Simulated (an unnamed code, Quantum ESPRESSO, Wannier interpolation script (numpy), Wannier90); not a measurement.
# 2H NiF2 monolayer: anomalous Hall and Nernst conductivities from Wannier functions, part 3 of 3

Aim: the intrinsic anomalous Hall and Nernst conductivities of 2H NiF2 monolayer, and how far they are converged.

Quantum ESPRESSO and Wannier90; PBE, plane waves, spinors with spin–orbit coupling; Wannier interpolation.

So far. Step 4 (SCF on spinors): The run ends ferromagnetic, in the typed pattern.

**11. Sums over the zone**

Level of this step: Wannier interpolation of PBE plane-wave DFT on spinors with spin-orbit coupling, PseudoDojo norm-conserving fully relativistic potentials; rigid bands, intrinsic parts; majority spin along the axis (Wannier interpolation script (numpy)).

The Berry curvature peaks sharply where spin–orbit coupling splits states near the Fermi energy, so the sum is repeated on finer meshes, and a temperature smooths the occupation step.

A script takes Wannier90's subspace and gauge as they are, with no iterations of its own, and reads the exact spin matrices. Pairs of states closer than 0.02 eV are damped in the spin and orbital sums (the key broadening serves the optics alone). Meshes are rounded to multiples of the Wannier mesh, and the results are averaged over the point group, which imposes its zeros and equalities. The cell holds 15.3 Å along the normal, vacuum included. Logs give S/cm of that cell; tables and results give the sheet's conductance, and components with a current or field along the normal have no meaning. The axis is that of the majority spin, which the programs print as a positive magnetization.

berry.in

```
seed = w
model = wannier90
reduce_mesh = true
fermi_energy = -3.11979
temperature = 100
threads = 4
electrons = 24
moments = 0.000 0.000 1.619  0.000 -0.000 0.163  -0.000 0.000 0.163
meshes = 65 65 1  140 140 1  210 210 1
outer_window = -26.87 25.9
frozen_window = -26.87 -0.62
broadening = 0.1
plane = -0.5 -0.5 -0.0  1 0 0  0 1 0
plane_points = 61
node_window = 0.2
node_mesh = 14
```

The run is started by

```console
$ python berry.py berry.in
```

What it wrote:

```text
Wannier interpolation of Berry-phase quantities

 bands 94, functions 28, k-points 25 (5 5 1), neighbours 8
 states in the outer window: 68 to 93; frozen: 26 to 27
 subspace: Omega_I = 12.2457 A^2 [...]; least singular value of the projections 3.67e-01; [...]; share on the trial orbitals 0.9664
 total spread 16.0018 A^2
   n      centre (A)                     spread (A^2)
   1    0.0000    0.0000    7.6700     1.6981
   2    0.0000    0.0000    7.6700     1.6561
   3    0.0000    0.0000    7.6700     0.4230
   4    0.0000    0.0000    7.6700     0.4396
   5    0.0000    0.0003    7.6700     0.3950
   6    0.0000    0.0023    7.6700     0.4234
[...]
sums are averaged over 12 operations of the point group (6 with time reversal)
 Fermi level of the model for 24 electrons at 100 K: -3.0960 eV (+24 meV from the typed one)
 model ready after 1 s

 anomalous Hall conductivity at the Fermi level (S/cm)
   mesh            T = 0: yz          zx          xy    |  T: yz          zx          xy       seconds   points summed
   65   65    1          0.0         0.0         4.2  |         0.0         0.0        14.4       1.4      4225
  140  140    1          0.0         0.0         4.1  |         0.0         0.0        14.5       1.2      3625
  210  210    1          0.0         0.0         4.1  |         0.0         0.0        14.4       2.6      7900
 mesh 65 65 1: spin Hall z:xy x:yz y:zx       4.5      -2.1      -1.1; orbital      46.4    -104.4       6.2; Nernst   0.000   0.000  -0.274
 mesh 140 140 1: spin Hall z:xy x:yz y:zx       4.5      -2.1      -1.1; orbital      46.3    -104.5       6.1; Nernst   0.000   0.000  -0.274
 mesh 210 210 1: spin Hall z:xy x:yz y:zx       4.5      -2.1      -1.1; orbital      46.5    -104.4       6.2; Nernst   0.000   0.000  -0.274
 largest part removed by the averaging on the shifted mesh 65 65 1 (noise of model and mesh): ahc 0, shc 0, ohc 0

 at the Fermi level, T = 100 K: states below 24.000, density of states 3.239 /eV a cell
 anomalous Nernst conductivity yz zx xy (A/(m K)):     0.000     0.000    -0.274
 plasma energies xx yy zz (eV):    0.575    0.575    0.000
 spin moment of the model (muB):    0.000    0.000    1.990
 orbital moment about the atoms (muB):   0.0000   0.0000   0.1724
 spin Hall conductivity ((hbar/e) S/cm); rows current, columns field
   x         0.0        0.0        0.0
             0.0        0.0       -2.1
             0.0        1.1        0.0
   y         0.0        0.0        2.1
             0.0        0.0        0.0
            -1.1        0.0        0.0
   z         0.0        4.5        0.0
            -4.5        0.0        0.0
             0.0        0.0        0.0
 orbital (atom-centred) Hall conductivity ((hbar/e) S/cm); rows current, columns field
   x         0.0        0.0        0.0
             0.0        0.0     -104.4
             0.0       -6.2        0.0
   y         0.0        0.0      104.4
             0.0        0.0        0.0
             6.2        0.0        0.0
   z         0.0       46.5        0.0
           -46.5        0.0        0.0
             0.0        0.0        0.0
[...]
curvature map on 61 x 61 points: largest |Omega| x y z (A^2)        0.0        0.0        2.2

 touching points of neighbouring bands within 0.2 eV: 0 found (0 s; the search isn't exhaustive)
    k (fractional)              lower band  E-EF (eV)  Chern number

 done after 8 s
```

Wall time 8.3 s (4 threads of Arm Neoverse V2, shared host); peak memory 0.2 GiB.

Counting electrons on the dense mesh moves the Fermi energy by +24 meV from the typed one; the mesh and smearing of the self-consistent run and the miss of the model all enter. All sums of the script use the moved value.

The model follows the run's bands within 1.5 eV of the Fermi energy to 1.6 meV r.m.s. and 5.1 meV at worst, inside the 50 and 400 meV that were set as limits.

On the meshes from coarse to fine the Hall conductance at 100 K reads 0.057, 0.057 and 0.057 e²/h. The value is small.

On the meshes from coarse to fine the spin Hall component z:xy at 100 K reads 0.018, 0.018 and 0.018 (hbar/e) e²/h. The value is small.

T = 100 K, mesh [210, 210, 1]. Anomalous Hall conductivity, xy against shift of the Fermi energy, zero at the neutral filling:

| shift of the Fermi energy (eV) | anomalous Hall conductivity, xy (e²/h) |
| --- | --- |
| -1.50 | -0.367 |
| -1.40 | 0.006 |
| -1.35 | 0.004 |
| -1.25 | -0.261 |
| -1.20 | -0.306 |
| -1.10 | -0.238 |
| -1.00 | -0.135 |
| -0.95 | -0.105 |
| -0.85 | -0.063 |
| -0.75 | -0.034 |
| -0.70 | -0.023 |
| -0.60 | -0.019 |
| -0.55 | -0.034 |
| -0.45 | -0.169 |
| -0.35 | -0.892 |
| -0.30 | -0.189 |
| -0.20 | 0.05 |
| -0.10 | 0.055 |
| -0.05 | 0.048 |
| 0.00 | 0.057 |
| 0.05 | 0.761 |
| 0.10 | 0.918 |
| 0.20 | 0.381 |
| 0.30 | 0.144 |
| 0.35 | 0.09 |
| 0.45 | 0.025 |
| 0.55 | -0.006 |
| 0.60 | 0.007 |
| 0.70 | 0.006 |
| 0.75 | 0 |
| 0.85 | 0 |
| 0.95 | 0 |
| 1.00 | 0 |
| 1.10 | 0 |
| 1.20 | 0 |
| 1.25 | 0 |
| 1.35 | 0 |
| 1.40 | 0 |
| 1.50 | 0 |

Bands and moments of 0 K. Anomalous Nernst conductivity, xy against T:

```csv
T (K),"anomalous Nernst conductivity, xy (nA/K)"
50,-0.086
100,-0.42
150,-0.822
200,-1.13
300,-1.46
400,-1.55
500,-1.54
```

T = 100 K, mesh [210, 210, 1]. Spin Hall conductivity, z:xy against shift of the Fermi energy, zero at the neutral filling:

| shift of the Fermi energy (eV) | spin Hall conductivity, z:xy ((hbar/e) e²/h) |
| --- | --- |
| -1.50 | 0.037 |
| -1.40 | -0.034 |
| -1.30 | -0.023 |
| -1.20 | -0.137 |
| -1.10 | -0.116 |
| -1.00 | -0.065 |
| -0.90 | -0.04 |
| -0.80 | -0.023 |
| -0.65 | -0.01 |
| -0.55 | -0.021 |
| -0.45 | -0.089 |
| -0.35 | -0.425 |
| -0.25 | -0.027 |
| -0.15 | 0.015 |
| -0.05 | 0.012 |
| 0.00 | 0.018 |
| 0.05 | 0.359 |
| 0.15 | 0.303 |
| 0.25 | 0.126 |
| 0.35 | 0.044 |
| 0.45 | 0.012 |
| 0.55 | -0.005 |
| 0.65 | 0.003 |
| 0.80 | -0.001 |
| 0.90 | -0.001 |
| 1.00 | -0.001 |
| 1.10 | -0.001 |
| 1.20 | -0.001 |
| 1.30 | -0.001 |
| 1.40 | -0.001 |
| 1.50 | -0.001 |

The orbital current is built from atom-centred L of all projected shells; its size, and at times its sign, hang on that choice and on the model.

T = 100 K, mesh [210, 210, 1]. The orbital Hall conductivity, z:xy by shift of the Fermi energy, zero at the neutral filling:

| shift of the Fermi energy (eV) | orbital Hall conductivity, z:xy ((hbar/e) e²/h) |
| --- | --- |
| -1.50 | 0.108 |
| -1.40 | -0.254 |
| -1.30 | -0.282 |
| -1.20 | -0.111 |
| -1.10 | -0.013 |
| -1.00 | 0.07 |
| -0.90 | 0.087 |
| -0.80 | 0.074 |
| -0.65 | 0.001 |
| -0.55 | -0.118 |
| -0.45 | -0.137 |
| -0.35 | 0.453 |
| -0.25 | -0.037 |
| -0.15 | -0.052 |
| -0.05 | -0.061 |
| 0.00 | 0.184 |
| 0.05 | 1.11 |
| 0.15 | 1.75 |
| 0.25 | 1.90 |
| 0.35 | 1.78 |
| 0.45 | 1.34 |
| 0.55 | 0.782 |
| 0.65 | 0.021 |
| 0.80 | -0.065 |
| 0.90 | -0.065 |
| 1.00 | -0.065 |
| 1.10 | -0.065 |
| 1.20 | -0.065 |
| 1.30 | -0.065 |
| 1.40 | -0.065 |
| 1.50 | -0.065 |

Sign(Ω) log10(1 + |Ω|/Å²), Ω along z of the filled states over k along [1.0, 0.0, 0.0] and k along [0.0, 1.0, 0.0].

Ten even steps from '_' (-0.257) to '@' (0.302), each cell a mean:
```
==----::..............::::--==++++**######******######****++
++++==--::::..........::::--==++++**####++++++++++++**##****
****++==----::::::::::::::--==++++**####++++++++++++++++####
##****++====----::::::::----====++**####**++++++****++++++##
####****++++==--------------====++****####**++++++**++++++##
%%####****++++====--------======++++**######**++++++++++++**
%%######******++================++******########**++++++++##
########**##@@@@##==============**@@@@%%****################
####********@@@@@@**..========--::%%@@@@##********##########
********++++++##%%**__..========....**%%##++++++************
++++++++++++====++==::============--::========++++++++++++++
--------==============================================------
::::::::------------========================------------::::
::::::::::::::::------==========::::========------::::::::::
................::::------====--..::::======------::::......
..__________......::::----======**%%%%##++====----::::......
________________....::::----====**@@@@@@##======--::::......
..________________....::::--====++**%%@@##++++====--::::....
....______________....::::--====++************++++==--::::..
::....____________....::::--====++******####******++==----::
::::....__________....::::--==++++****##########****++++==--
----::......______....::::--==++++**######%%%%######****++==
```
Columns: k along [1.0, 0.0, 0.0] from -0.5 to 0.5; rows upwards: k along [0.0, 1.0, 0.0] from -0.5 to 0.5.

**12. Outcome**

```json
{
  "state": "ferromagnetic",
  "anomalous Hall conductivity at 100 K, σ_xy": "0.057 e²/h",
  "anomalous Nernst conductivity at 100 K, α_xy": "-0.42 nA/K",
  "spin Hall conductivity z:xy (spin:current,field) at 100 K": "0.018 (hbar/e) e²/h",
  "Wannier functions": "28, miss along the path 1.6 meV r.m.s. near the Fermi energy"
}
```

**Reading.** At 100 K the intrinsic Hall conductivity of the sheet is 0.057 e²/h. The spin Hall conductivity z:xy is 0.018 (hbar/e) e²/h. A shift of the Fermi energy by ±0.1 eV moves the largest component between 0.048 and 0.918 e²/h, so doping, disorder or another functional can change it much. The curvature on the map reaches about 2.2 Å². In the results only the spin Hall component with the spin along the moments is given; where spin–orbit splittings are small, it also hangs on the damping of close pairs (0.02 eV here). Only the intrinsic part is computed; wherever there are carriers, scattering adds side-jump and skew parts of either sign. The typed magnetic state was kept; it was not shown to be the lowest, and a real sample may order otherwise. Without a Hubbard U, semilocal functionals describe the d shells of such compounds poorly.

[Logs and program files are shortened in this print: banners, set-up blocks, solver, clock and traceback lines can be left out without a mark of their own.]

[Logs are printed without paths, hosts, clocks, repeated set-up lines and the standing remarks that a program may print on its own settings, such as how far it seeks lower states.]

[Hosts, paths, dates, database ids (printed as entryN), source tags and the programs' standing remarks are cut or masked in the printed files.]

[Where a cell is said to come from a database of computed structures, the database is the Materials Project.]

[Lattice constants of own cells that a recipe calls measured were typed without a cited source.]

[This study's Quantum ESPRESSO runs used version 7.5.]
